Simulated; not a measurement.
Computed results, one entry a study.

Relaxing Janus WSSe antidot lattice, bare edges, S on Se sites (39 atoms). The cell holds 39 atoms: 13 W, 18 S and 8 Se. Cell: a = 12.880 Å, b = 11.154 Å, c = 13.230 Å, α = 90.0°, β = 90.0°, γ = 90.0°. It derives from WSeS (Janus WSSe). Janus WSSe (a = 3.22 A), rectangular cell with x along the zigzag direction; 4 x 2 cells with a hole of radius 2.5 A, 10 A of vacuum, 5 of 13 Se replaced by S at random, displaced by a Gaussian of 0.02 A; then relaxed. Vacuum lies along c. The structure's axis is a. The calculation used Kohn-Sham DFT, PBE, PAW (set soft_2, large core), plane waves, with cutoff 420 eV, 1×1×1 k-mesh, Fermi-Dirac occupations, smearing width 0.05 eV in one of its runs. The energy change in the relaxation is -58.33 meV/atom and the r.m.s. displacement is 0.152 Å. The largest displacement is 0.406 Å and the free energy per atom is -4407.2055 eV/atom. The r.m.s. force component is 0.00729 eV/Å and the wall time of the 3 DFT runs is 85 s. It took 3 runs, 85 s in all on 4 threads of Arm Neoverse V2, shared host (the runs of this entry). Relaxation lowers the energy by 58.3 meV/atom and moves atoms by 0.15 Å r.m.s.; the r.m.s. force component goes from 0.77 to 0.0073 eV/Å. By the final cutoffs no bond was broken or made. First to last step the energy falls by 2.275 eV; the largest move, 0.41 Å, is that of Se33. One k-point samples the zone, so gaps and level spacings can miss the band edges. The program's warnings: datasets by core and xc potential rough in thin density. Levels near the Fermi energy are neither full nor empty under the smearing, so no gap is quoted. The main run has no spin polarisation, so moments on W can't form in it, and no Hubbard term. Only the Γ point is sampled, in a cell whose shortest periodic width is 11 Å, which is coarse for a cell with partly filled levels. Spin–orbit coupling is left out, which matters for the levels of the heavy elements.

[Hosts, paths, dates, database ids (printed as entryN), source tags and the programs' standing remarks are cut or masked in the printed files.]
